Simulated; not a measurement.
# AlCl3 bilayer (AB) in a perpendicular field, part 2 of 3

Wanted: the out-of-plane response of the AlCl3 bilayer (AB). A positive field points along +c.

Plane-wave DFT, PBE-D4, built-in PAW.

So far. Step 2 (Relaxation): The lattice constant a goes from 5.563 to 5.942 Å.

### Step 3. Single point, field 0, start network

A sawtooth potential applies the field, turning back in the middle of the vacuum. With the dipole correction the typed value is the field outside the slab. The induced dipole is small, so the SCF threshold is tight.

The cell differs from the one that the last finished run ended in (c 47.374 → 26.562 Å).

input.yaml reads:

```yaml
crystal:
  lattice:
    - [5.9415873169, 0.0, 0.0]
    - [-2.9707936584, 5.1455655552, 0.0]
    - [0.0, 0.0, 26.5617309664]
  atoms:
    - { symbol: Cl, position: [0.6425052094, -6.3436e-05, 0.3388333393] }
    - { symbol: Cl, position: [6.3436e-05, 0.6425686454, 0.3388333393] }
    - { symbol: Cl, position: [0.3574313546, 0.3574947906, 0.3388333393] }
    - { symbol: Al, position: [0.3333333333, 0.6666666667, 0.3891024266] }
    - { symbol: Al, position: [0.6666666667, 0.3333333333, 0.3890627345] }
    - { symbol: Cl, position: [0.3571496979, 0.0002097658, 0.4392231047] }
    - { symbol: Cl, position: [-0.0002097658, 0.3569399321, 0.4392231047] }
    - { symbol: Cl, position: [0.6430600679, 0.6428503021, 0.4392231047] }
    - { symbol: Cl, position: [0.3095169688, 0.3331235675, 0.5607768953] }
    - { symbol: Cl, position: [0.6668764325, 0.9763934013, 0.5607768953] }
    - { symbol: Cl, position: [0.0236065987, 0.6904830312, 0.5607768953] }
    - { symbol: Al, position: [0.0, 0.0, 0.6109372655] }
    - { symbol: Al, position: [0.3333333333, 0.6666666667, 0.6108975734] }
    - { symbol: Cl, position: [0.0241614573, 0.3333967694, 0.6611666607] }
    - { symbol: Cl, position: [0.6666032306, 0.6907646879, 0.6611666607] }
    - { symbol: Cl, position: [0.3092353121, 0.9758385427, 0.6611666607] }
kpoints:
  mp_grid: { grid: [12, 12, 1] }
  band_path:
    path: [[0, 0, 0], [0.5, 0, 0], [0.33333333, 0.33333333, 0], [0, 0, 0]]
    npoints: 16
hamiltonian:
  xc: pbe
  dispersion: d4
scf:
  occupations: { method: fermi_dirac, width: 0.05 }
  convergence: { dr2_threshold: 1.0e-10 }
efield:
  axis: 3
  dipole_correction: true
  ramp_position: 0.97
  ramp_width: 0.06
  amplitude: 0
output:
  dos: { projected: true, e_range: [-6, 5] }
  bader: true
  write_potential: true
  write_density: true
  volumetric_format: npy
  elf: true
```

The run is started by

```sh
$ dft run input.yaml --threads 4 --pin off --max-ram 6144MiB --backend cpu --events-out ev --progress --plain --runs-dir out
```

Numbers of over 12 decimals in the logs are rounded to 6 here.

The program printed:

```text
[...]
Crystal: 16 atoms, lattice volume = 812.067 Å³
Basis set: ecut = 420 eV, 15821 PW (Γ)
Bands: 64, of which v1, the nominal top of the filled ones, is band 48 counted from 1 (47 counted from 0)
Symmetry: 3 space group operations
k-points: 26 of 144 (time reversal used)
[...]
SCF iter   1: F=—  HF=-15131.270252 eV  |F-HF|=—  |Δ(HF+E_count)|=         —  Δρ=7.80e-4  dr2=5.50e-3  ethr=1.77e-3  p=0.000 e·Å  D=3.58e-12 V/Å  ΔV_dip=-0.00 eV  dr2_dipole=1.30e-9  V_vac-E_F(+/−)=5.19/5.19 eV  ⟨swp⟩=10.8  Hψ=10187  notcnv=0  defer=107
efield: sawtooth ramp at fractional position 0.9700 (set: `efield.ramp_position`, or a place that a band, a saddle search or an elastic batch's reference lends), width 0.0600; the density the first Hamiltonian is built on has a dipole p = 0.000 e·Å; the dipole correction subtracts the counter field D = 3.58e-12 V/Å, which shifts the + side's vacuum level by -0.00 eV against the − side's; the planar-averaged density in the ramp window peaks in size at 1.8e-6 e/Å³
[...]
SCF iter   2: F=—  HF=-15131.267031 eV  |F-HF|=—  |Δ(HF+E_count)|=   3.22e-3  Δρ=3.98e-4  dr2=1.03e-3  ethr=5.73e-6  p=-0.000 e·Å  D=-6.24e-6 V/Å  ΔV_dip=0.00 eV  dr2_dipole=6.91e-10  V_vac-E_F(+/−)=5.18/5.18 eV  ⟨swp⟩=2.5  Hψ=3537  notcnv=0  defer=251
[...]
SCF iter   9: F=-15131.267446 eV  HF=-15131.267446 eV  |F-HF|=5.46e-11  |Δ(HF+E_count)|=  4.00e-11  Δρ=3.69e-8  dr2=1.27e-11  ethr=1.00e-12  p=-0.000 e·Å  D=-8.53e-8 V/Å  ΔV_dip=0.00 eV  dr2_dipole=2.71e-13  V_vac-E_F(+/−)=5.13/5.13 eV  ⟨swp⟩=19.2  Hψ=8101  notcnv=0
SCF 1 converged in 9 iterations: F = -15131.267446 eV  dr2 = 1.27e-11
[...]
NSCF: frozen V_eff on 49 k-points
efield: sawtooth ramp at fractional position 0.9700 (kept from the solve that this one continues, or follows in the run), width 0.0600; the density the first Hamiltonian is built on has a dipole p = -0.000 e·Å; the dipole correction subtracts the counter field D = -8.53e-8 V/Å, which shifts the + side's vacuum level by +0.00 eV against the − side's; the planar-averaged density in the ramp window peaks in size at 2.6e-7 e/Å³
WARN: The output density's exchange-correlation potential varies sharply where the density is thin. Do not read a vacuum level from v_tot or v_xc, or from such a field of the output density. On a cell that repeats whose density bears no net charge and no dipole along the vacuum's axis use v_es (v_loc + v_h of the components); under efield.dipole_correction with no amplitude use v_es + v_field, which holds any externa [...]
SCF converged after 9 iterations
Free energy (F): -15131.267446 eV
[...]
Internal energy: -15131.267446 eV  (E = F + TS)
E sigma→0 (E₀):  -15131.267446 eV
Fermi energy:    -0.818648 eV
Dipole field:    D = -0.000000 V/Å  (p = -0.000002 e·Å, saw-weighted, corrected)
Work function:   Φ+ = 5.1308 eV   Φ− = 5.1308 eV
Levels:          The Fermi level and band energies are counted from a zero that moves with the ramp; work functions are not
[...]
--- Band table (eV; the first three rows and the last of 26) ---
  k-point 0: bands = [... 44 lower, -3.6522, -3.6522, -3.6340, -3.6340, 1.8781, 2.0123, 2.0817, 2.3587, ... 12 higher]
  k-point 1: bands = [... 44 lower, -3.6807, -3.6668, -3.6418, -3.6167, 1.9056, 2.0748, 2.0933, 2.3975, ... 12 higher]
  k-point 2: bands = [... 44 lower, -3.7195, -3.7081, -3.6593, -3.6243, 1.9667, 2.1132, 2.2321, 2.4741, ... 12 higher]
  k-point 25: bands = [... 44 lower, -3.7071, -3.6787, -3.6787, -3.6532, 2.0040, 2.0912, 2.0912, 2.1640, ... 12 higher]
--- Bader charges: 16 sites ---
  site symbol  charge [e]  shift [e]
     0     Cl     -0.8010     0.0002
     1     Cl     -0.8010     0.0002
     2     Cl     -0.8010     0.0002
     3     Al      2.4030     0.0005
     4     Al      2.4031     0.0005
     5     Cl     -0.8010     0.0002
     6     Cl     -0.8010     0.0002
     7     Cl     -0.8010     0.0002
     8     Cl     -0.8010     0.0002
     9     Cl     -0.8010     0.0002
    10     Cl     -0.8010     0.0002
    11     Al      2.4031     0.0005
    12     Al      2.4030     0.0005
    13     Cl     -0.8010     0.0002
    14     Cl     -0.8010     0.0002
    15     Cl     -0.8010     0.0002
  estimated error of the sums over rays = 2.9e-4 e
```

It took 77 s on 4 threads of Intel Xeon Platinum 8488C (Sapphire Rapids), shared host; peak memory 2.7 GiB.

Numbers from this step:

| Item | Value |
| --- | --- |
| dipole along the normal | -1.94e-6 e·Å |
| gap along the path | 5.466 eV |
| smallest direct gap along the path | 5.495 eV |
| ionisation energy, upper face | 7.900 eV |
| electron affinity, upper face | 2.434 eV |
| gap, the smaller of path and mesh | 5.466 eV |

Running mean over a fixed 2.5 Å (it still follows the layers) of the planar mean; the ramp of the sawtooth is left out. Table of electron's electrostatic potential energy less the Fermi level by z:

```csv
z (Å),electron's electrostatic potential energy less the Fermi level (eV)
3.5,5.13
4.0,5.13
4.5,5.13
5.0,5.13
5.5,5.13
6.0,5.12
6.5,5.06
7.0,4.70
7.5,3.20
8.0,0.746
8.5,-1.31
9.0,-2.77
9.5,-3.89
10.0,-4.26
10.5,-4.26
11.0,-4.13
11.5,-3.22
12.0,-1.88
12.5,-0.167
13.0,1.78
13.5,1.92
14.0,0.0826
14.5,-1.70
15.0,-3.07
15.5,-4.07
16.0,-4.26
16.5,-4.26
17.0,-3.99
17.5,-2.93
18.0,-1.52
18.5,0.452
19.0,2.92
19.5,4.61
20.0,5.04
20.5,5.11
21.0,5.13
21.5,5.13
22.0,5.13
22.5,5.13
23.0,5.13
```

The density of states has structure finer than the step of the table below, so its rows give means over 0.25 eV, whole bins alone (the curve runs from -6 to 4.67 eV). Peaks (eV: height): -4.020: 44.2, -3.740: 30.7, -3.550: 69.9, -3.460: 45.7, -3.270: 32.0, -3.050: 41.3, -2.830: 58.6.

Density of states against energy, zero at the Fermi level of the run, which the smearing sets inside the gap; means over each step:

energy (eV), density of states (states/eV a cell) and a bar:
```
    -5.75       12.4 ############
    -5.50       14.2 #############
    -5.25        8.8 ########
    -5.00       10.5 ##########
    -4.75        4.4 ####
    -4.50       14.2 #############
    -4.25       12.4 ############
    -4.00       24.6 #######################
    -3.75       21.1 ####################
    -3.50       31.6 ##############################
    -3.25       19.9 ###################
    -3.00       30.2 #############################
    -2.75       15.7 ###############
    -2.50        0.0 
    -2.25        0.0 
    -2.00        0.0 
    -1.75        0.0 
    -1.50        0.0 
    -1.25        0.0 
    -1.00        0.0 
    -0.75        0.0 
    -0.50        0.0 
    -0.25        0.0 
     0.00        0.0 
     0.25        0.0 
     0.50        0.0 
     0.75        0.0 
     1.00        0.0 
     1.25        0.0 
     1.50        0.0 
     1.75        0.0 
     2.00        0.0 
     2.25        0.0 
     2.50        0.0 
     2.75       10.6 ##########
     3.00        9.2 #########
     3.25       12.2 ############
     3.50        0.2 
     3.75        0.0 
     4.00        0.0 
     4.25        0.0 
     4.50        0.7 #
```

Projected DOS per atom over height of the atomic layer and energy from the Fermi level. Layers: Cl3 Al2 Cl3 Cl3 Al2 Cl3 from below.

Values in states/eV, 22 rows by 6 columns, each cell a mean:
```
0.01 0.09 0.01 0.01 0.09 0.01
0.00 0.00 0.00 0.00 0.00 0.00
0.11 0.54 0.11 0.10 0.54 0.11
0.31 1.61 0.31 0.31 1.61 0.31
0.03 0.14 0.03 0.03 0.14 0.03
0.00 0.00 0.00 0.00 0.00 0.00
0.00 0.00 0.00 0.00 0.00 0.00
0.00 0.00 0.00 0.00 0.00 0.00
0.00 0.00 0.00 0.00 0.00 0.00
0.00 0.00 0.00 0.00 0.00 0.00
0.00 0.00 0.00 0.00 0.00 0.00
0.00 0.00 0.00 0.00 0.00 0.00
0.00 0.00 0.00 0.00 0.00 0.00
0.00 0.00 0.00 0.00 0.00 0.00
0.00 0.00 0.00 0.00 0.00 0.00
1.78 0.03 1.79 1.79 0.03 1.78
2.10 0.06 2.17 2.17 0.06 2.10
2.08 0.05 1.88 1.88 0.05 2.08
1.10 0.13 1.10 1.10 0.13 1.10
0.59 0.18 0.62 0.62 0.18 0.59
0.79 0.29 0.76 0.76 0.29 0.79
0.88 0.44 0.94 0.94 0.44 0.88
```
Columns: height of the atomic layer (Å) from 9 to 17.6 (not evenly spaced); rows upwards: energy from the Fermi level (eV) from -5.96 to 4.66.

Electronic bands along the path, in eV, zero at the Fermi level of the run, which the smearing sets inside the gap:

```csv
point,band 45,band 46,band 47,band 48,band 49,band 50,band 51,band 52
Γ,-2.83,-2.83,-2.82,-2.82,2.70,2.83,2.90,3.18
halfway,-2.94,-2.90,-2.89,-2.85,2.84,2.93,3.21,3.34
M,-3.03,-2.98,-2.77,-2.77,2.73,2.77,3.36,3.40
halfway,-3.00,-2.95,-2.79,-2.79,2.76,2.82,3.12,3.20
K,-2.89,-2.86,-2.86,-2.83,2.82,2.91,2.91,2.98
halfway,-3.01,-2.89,-2.84,-2.80,2.87,2.94,3.20,3.28
Γ,-2.83,-2.83,-2.82,-2.82,2.70,2.83,2.90,3.18
```

Valence density in the ca plane at fractional y = 0.667, with atoms of Cl and Al within 0.2 Å of it. It is the smooth field of the valence electrons, not physical close to the nuclei.

Values in e/Å³, 9 rows by 16 columns, each cell a mean:
```
0.0 0.0 0.0 0.0 0.0 0.0 0.4 1.4 0.5 0.1 0.1 0.0 0.5 1.4 0.4 0.1
0.0 0.0 0.0 0.0 0.0 0.0 0.1 0.3 0.1 0.4 0.5 0.1 0.1 0.3 0.1 0.4
0.0 0.0 0.0 0.0 0.0 0.0 0.0 0.0 0.1 1.1 1.3 0.2 0.0 0.0 0.1 1.1
0.0 0.0 0.0 0.0 0.0 0.0 0.0 0.1 0.1 1.1 1.3 0.2 0.0 0.1 0.1 1.2
0.0 0.0 0.0 0.0 0.0 0.0 0.0 0.1 0.1 0.5 0.5 0.1 0.0 0.1 0.2 0.5
0.0 0.0 0.0 0.0 0.0 0.0 0.0 0.1 0.1 0.1 0.1 0.0 0.0 0.1 0.1 0.1
0.0 0.0 0.0 0.0 0.0 0.0 0.0 0.2 0.1 0.1 0.1 0.0 0.0 0.2 0.1 0.1
0.0 0.0 0.0 0.0 0.0 0.0 0.2 1.0 0.4 0.1 0.1 0.0 0.3 1.0 0.3 0.1
0.0 0.0 0.0 0.0 0.0 0.0 0.6 1.3 0.7 0.1 0.0 0.0 0.8 1.3 0.6 0.1
```
Columns run along c (16.0 Å, from fractional 0.06 to 0.67 of the cell), rows up along a (5.9 Å). Atoms in or near the plane, at fractional coordinates: Cl at (0.34, 0.00), Al at (0.39, 0.33), Cl at (0.44, 0.64), Cl at (0.56, 0.02), Al at (0.61, 0.33), Cl at (0.66, 0.67).

ELF in the ca plane at fractional y = 0.667, with atoms of Cl and Al within 0.2 Å of it. It is the smooth field of the valence electrons, not physical close to the nuclei.

Ten even steps from '0' (0.00) to '9' (0.90), each cell a mean:
```
00000000000000136899789730000000179988984000
00000000000000014789998511233210058999962023
00000000000000001357775214788751014677621368
00000000000000000012221037999985000122102699
00000000000000000000000058977997100000003897
00000000000000000000000158856997100000004896
00000000000000000000000148988996100000003898
00000000000000000000011148999873000001113799
00000000000000000000112126876530000001211587
00000000000000000000111001321000000001100023
00000000000000000000110000110000000001100001
00000000000000000011343100110000000124410011
00000000000000001356788511210000014678862121
00000000000000014789999731110000058999984111
00000000000000136899789730000000179978984100
00000000000000136998469830000000289955884000
```
Columns run along c (16.0 Å, from fractional 0.06 to 0.67 of the cell), rows up along a (5.9 Å). Atoms in or near the plane, at fractional coordinates: Cl at (0.34, 0.00), Al at (0.39, 0.33), Cl at (0.44, 0.64), Cl at (0.56, 0.02), Al at (0.61, 0.33), Cl at (0.66, 0.67).

Electrostatic potential energy in the ca plane at fractional y = 0.667, with atoms of Cl and Al within 0.2 Å of it. With pseudopotentials it is smooth inside the atoms' cores, unlike the true potential.

Ten even steps from '0' (-47 eV) to '9' (4 eV), each cell a mean:
```
99610048999999999972003899999999999999999999
99864589999999999997447999999999999999999999
99998899999889999999889999988899999999999999
99999999986336899999999999743589999999999999
99999999972002799999999998400169999999999999
99999999971001799999999998300059999999999999
99999999884003899999999988510279999999999999
99999988777668999999998877766799999999999999
99999875557899999999987555688999999999999999
99999756655899999999985566579999999999999999
99999756765899999999985676579999999999999999
99999755656899999999986565589999999999999999
99998876567899999999887656789999999999999999
99864578888999999997557888899999999999999999
99720048999999999973003789999999999999999999
99500038999999999961001799999999999999999999
```
Columns run along c (16.0 Å, from fractional 0.28 to 0.89 of the cell; values clipped at the 3rd and 97th percentile), rows up along a (5.9 Å). Atoms in or near the plane, at fractional coordinates: Cl at (0.34, 0.00), Al at (0.39, 0.33), Cl at (0.44, 0.64), Cl at (0.56, 0.02), Al at (0.61, 0.33), Cl at (0.66, 0.67).

The gap is 5.47 eV, with the valence edge 7.90 eV and the conduction edge 2.43 eV under the upper vacuum level.

### Step 4. Atoms held, field 0.1 V/Å

input.yaml: that of step 3 with these lines changed.

```diff
@@ -36,8 +36,6 @@
   dipole_correction: true
-  ramp_position: 0.97
-  ramp_width: 0.06
-  amplitude: 0
+  ramp_position: 0.9518
+  ramp_width: 0.0964
+  amplitude: 0.1
 output:
-  dos: { projected: true, e_range: [-6, 5] }
-  bader: true
   write_potential: true
@@ -45,2 +43 @@
   volumetric_format: npy
-  elf: true
```

The program printed:

```text
[...]
Crystal: 16 atoms, lattice volume = 812.067 Å³
Basis set: ecut = 420 eV, 15821 PW (Γ)
Bands: 64, of which v1, the nominal top of the filled ones, is band 48 counted from 1 (47 counted from 0)
Symmetry: 3 space group operations
k-points: 26 of 144 (time reversal used)
[...]
k-point 0: bands = [... 44 lower, -3.6457, -3.6457, -3.5273, -3.5273, 1.8366, 1.9675, 2.1314, 2.3894, ... 12 higher]
  k-point 1: bands = [... 44 lower, -3.7136, -3.6825, -3.5628, -3.5172, 1.8604, 2.0290, 2.1455, 2.4306, ... 12 higher]
  k-point 2: bands = [... 44 lower, -3.7482, -3.7098, -3.6109, -3.5313, 1.9127, 2.1544, 2.1984, 2.5158, ... 12 higher]
  k-point 25: bands = [... 44 lower, -3.7841, -3.7513, -3.5747, -3.5715, 1.9518, 1.9860, 2.1953, 2.2151, ... 12 higher]
[key lines of the parts left out:]
SCF converged after 11 iterations
Free energy (F): -15131.273903 eV
Fermi energy:    -0.814666 eV
Dipole field:    D = 0.028775 V/Å  (p = 0.129133 e·Å, saw-weighted, corrected)
```

Run time: 50 s. Hardware: 4 threads; peak memory 2.3 GiB.

The dipole is 0.129 e·Å, and the gap 5.308 eV.

### Step 5. Single point, field -0.1 V/Å

input.yaml: that of step 4 with these lines changed.

```diff
@@ -38,3 +38,3 @@
   ramp_width: 0.0964
-  amplitude: 0.1
+  amplitude: -0.1
 output:
```

The program printed:

```text
[...]
Crystal: 16 atoms, lattice volume = 812.067 Å³
Basis set: ecut = 420 eV, 15821 PW (Γ)
Bands: 64, of which v1, the nominal top of the filled ones, is band 48 counted from 1 (47 counted from 0)
Symmetry: 3 space group operations
k-points: 26 of 144 (time reversal used)
[...]
k-point 0: bands = [... 44 lower, -3.6457, -3.6457, -3.5273, -3.5273, 1.8366, 1.9674, 2.1315, 2.3894, ... 12 higher]
  k-point 1: bands = [... 44 lower, -3.7136, -3.6825, -3.5628, -3.5172, 1.8604, 2.0289, 2.1455, 2.4306, ... 12 higher]
  k-point 2: bands = [... 44 lower, -3.7482, -3.7098, -3.6109, -3.5313, 1.9127, 2.1544, 2.1984, 2.5158, ... 12 higher]
  k-point 25: bands = [... 44 lower, -3.7841, -3.7513, -3.5747, -3.5715, 1.9518, 1.9859, 2.1954, 2.2151, ... 12 higher]
[key lines of the parts left out:]
SCF converged after 11 iterations
Free energy (F): -15131.273903 eV
Fermi energy:    -0.814685 eV
Dipole field:    D = -0.028775 V/Å  (p = -0.129135 e·Å, saw-weighted, corrected)
```

Wall time 51 s (4 threads); peak memory 2.3 GiB.

The dipole is -0.129 e·Å, and the gap 5.308 eV.

### Step 6. Atoms held, field 0.5 V/Å

input.yaml: that of step 5 with these lines changed.

```diff
@@ -36,5 +36,5 @@
   dipole_correction: true
-  ramp_position: 0.9518
-  ramp_width: 0.0964
-  amplitude: -0.1
+  ramp_position: 0.8903
+  ramp_width: 0.2194
+  amplitude: 0.5
 output:
```

The program printed:

```text
[...]
Crystal: 16 atoms, lattice volume = 812.067 Å³
Basis set: ecut = 420 eV, 15821 PW (Γ)
Bands: 64, of which v1, the nominal top of the filled ones, is band 48 counted from 1 (47 counted from 0)
Symmetry: 3 space group operations
k-points: 26 of 144 (time reversal used)
[...]
k-point 0: bands = [... 44 lower, -3.3253, -3.3253, -3.0203, -3.0203, 1.4386, 1.4645, 2.0562, 2.5059, ... 12 higher]
  k-point 1: bands = [... 44 lower, -3.3770, -3.3483, -3.0737, -3.0236, 1.4615, 1.5184, 2.0907, 2.5218, ... 12 higher]
  k-point 2: bands = [... 44 lower, -3.5307, -3.3704, -3.1677, -3.0484, 1.5030, 1.6660, 2.1773, 2.5570, ... 12 higher]
  k-point 25: bands = [... 44 lower, -3.6724, -3.3543, -3.1261, -3.1255, 1.5420, 1.5550, 2.5967, 2.6002, ... 12 higher]
[key lines of the parts left out:]
SCF converged after 11 iterations
Free energy (F): -15131.428920 eV
Fermi energy:    -0.797016 eV
Dipole field:    D = 0.143982 V/Å  (p = 0.646156 e·Å, saw-weighted, corrected)
```

Wall time 55 s (4 threads); peak memory 2.3 GiB.

The dipole is 0.646 e·Å, and the gap 4.415 eV.

### Step 7. Atoms held, field -0.3 V/Å

input.yaml: that of step 6 with these lines changed.

```diff
@@ -36,6 +36,8 @@
   dipole_correction: true
-  ramp_position: 0.8903
-  ramp_width: 0.2194
-  amplitude: 0.5
+  ramp_position: 0.9491
+  ramp_width: 0.1018
+  amplitude: -0.3
 output:
+  dos: { projected: true, e_range: [-6, 5] }
+  bader: true
   write_potential: true
@@ -43 +45,2 @@
   volumetric_format: npy
+  elf: true
```

The program printed:

```text
[...]
Crystal: 16 atoms, lattice volume = 812.067 Å³
Basis set: ecut = 420 eV, 15821 PW (Γ)
Bands: 64, of which v1, the nominal top of the filled ones, is band 48 counted from 1 (47 counted from 0)
Symmetry: 3 space group operations
k-points: 26 of 144 (time reversal used)
[...]
1     Cl     -0.7942     0.0001
     2     Cl     -0.7942     0.0001
     3     Al      2.4029     0.0005
     4     Al      2.4031     0.0005
     5     Cl     -0.8058     0.0002
     6     Cl     -0.8058     0.0002
     7     Cl     -0.8059     0.0002
[...]
12     Al      2.4029     0.0005
    13     Cl     -0.8077     0.0002
    14     Cl     -0.8077     0.0002
    15     Cl     -0.8077     0.0002
  estimated error of the sums over rays = 3.1e-4 e
[key lines of the parts left out:]
SCF converged after 11 iterations
Free energy (F): -15131.325562 eV
Fermi energy:    -0.806609 eV
Dipole field:    D = -0.086345 V/Å  (p = -0.387495 e·Å, saw-weighted, corrected)
```

Wall time 80 s (4 threads); peak memory 2.7 GiB; 5.3 min of CPU time.

The dipole is -0.387 e·Å, and the gap 4.877 eV.

[end of part 2 of 3]

[Logs are printed without paths, hosts, clocks, repeated set-up lines and the standing remarks that a program may print on its own settings, such as how far it seeks lower states.]

[Hosts, paths, dates, database ids (printed as entryN), source tags and the programs' standing remarks are cut or masked in the printed files.]

[Maps of the electrostatic potential energy from the program leave out the sawtooth potential of an applied field or a dipole correction, so their vacuum need not be flat; planar profiles and work functions include it.]

[The density of states shown here was stored with 400 of the rows of the run's finer table, so its peaks can read low, often by over a quarter, or be missed, and its means over a window can be off by a tenth or more.]
